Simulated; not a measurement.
Computed results, one entry a study.

```
HfCdS3 (invented, perovskite type): relaxation and first checks
1.0
     4.95187    0.00000    0.00000
     0.00000    4.95187    0.00000
     0.00000    0.00000    4.95187
Cd Hf S
1 1 3
Direct
  0.00000 0.00000 0.00000
  0.50000 0.50000 0.50000
  0.50000 0.50000 0.00000
  0.50000 0.00000 0.50000
  0.00000 0.50000 0.50000
# method: DFT PBE, scalar-relativistic, plane waves, PAW
# program: unnamed code
# settings of one run: cutoff 420 eV, 8×8×8 k-mesh, Gaussian occupations, smearing width 0.1 eV
# cost: 4 runs, 22 s in all on 4 threads of Arm Neoverse V2, shared host (the runs of this entry)
# notes: The structure was built from a prototype and need not be the compound’s stable phase. The structure was built on a prototype and is not known to exist; its stability against other structures was not tested.
# volume per atom: 24.3 Å³
# gap on the k-mesh of the ground state: 0 eV
```

[Launcher and loader lines and one remark on files are left out of these logs.]

[Logs are printed without paths, hosts, clocks, repeated set-up lines and the standing remarks that a program may print on its own settings, such as how far it seeks lower states.]

[Hosts, paths, dates, database ids (printed as entryN), source tags and the programs' standing remarks are cut or masked in the printed files.]
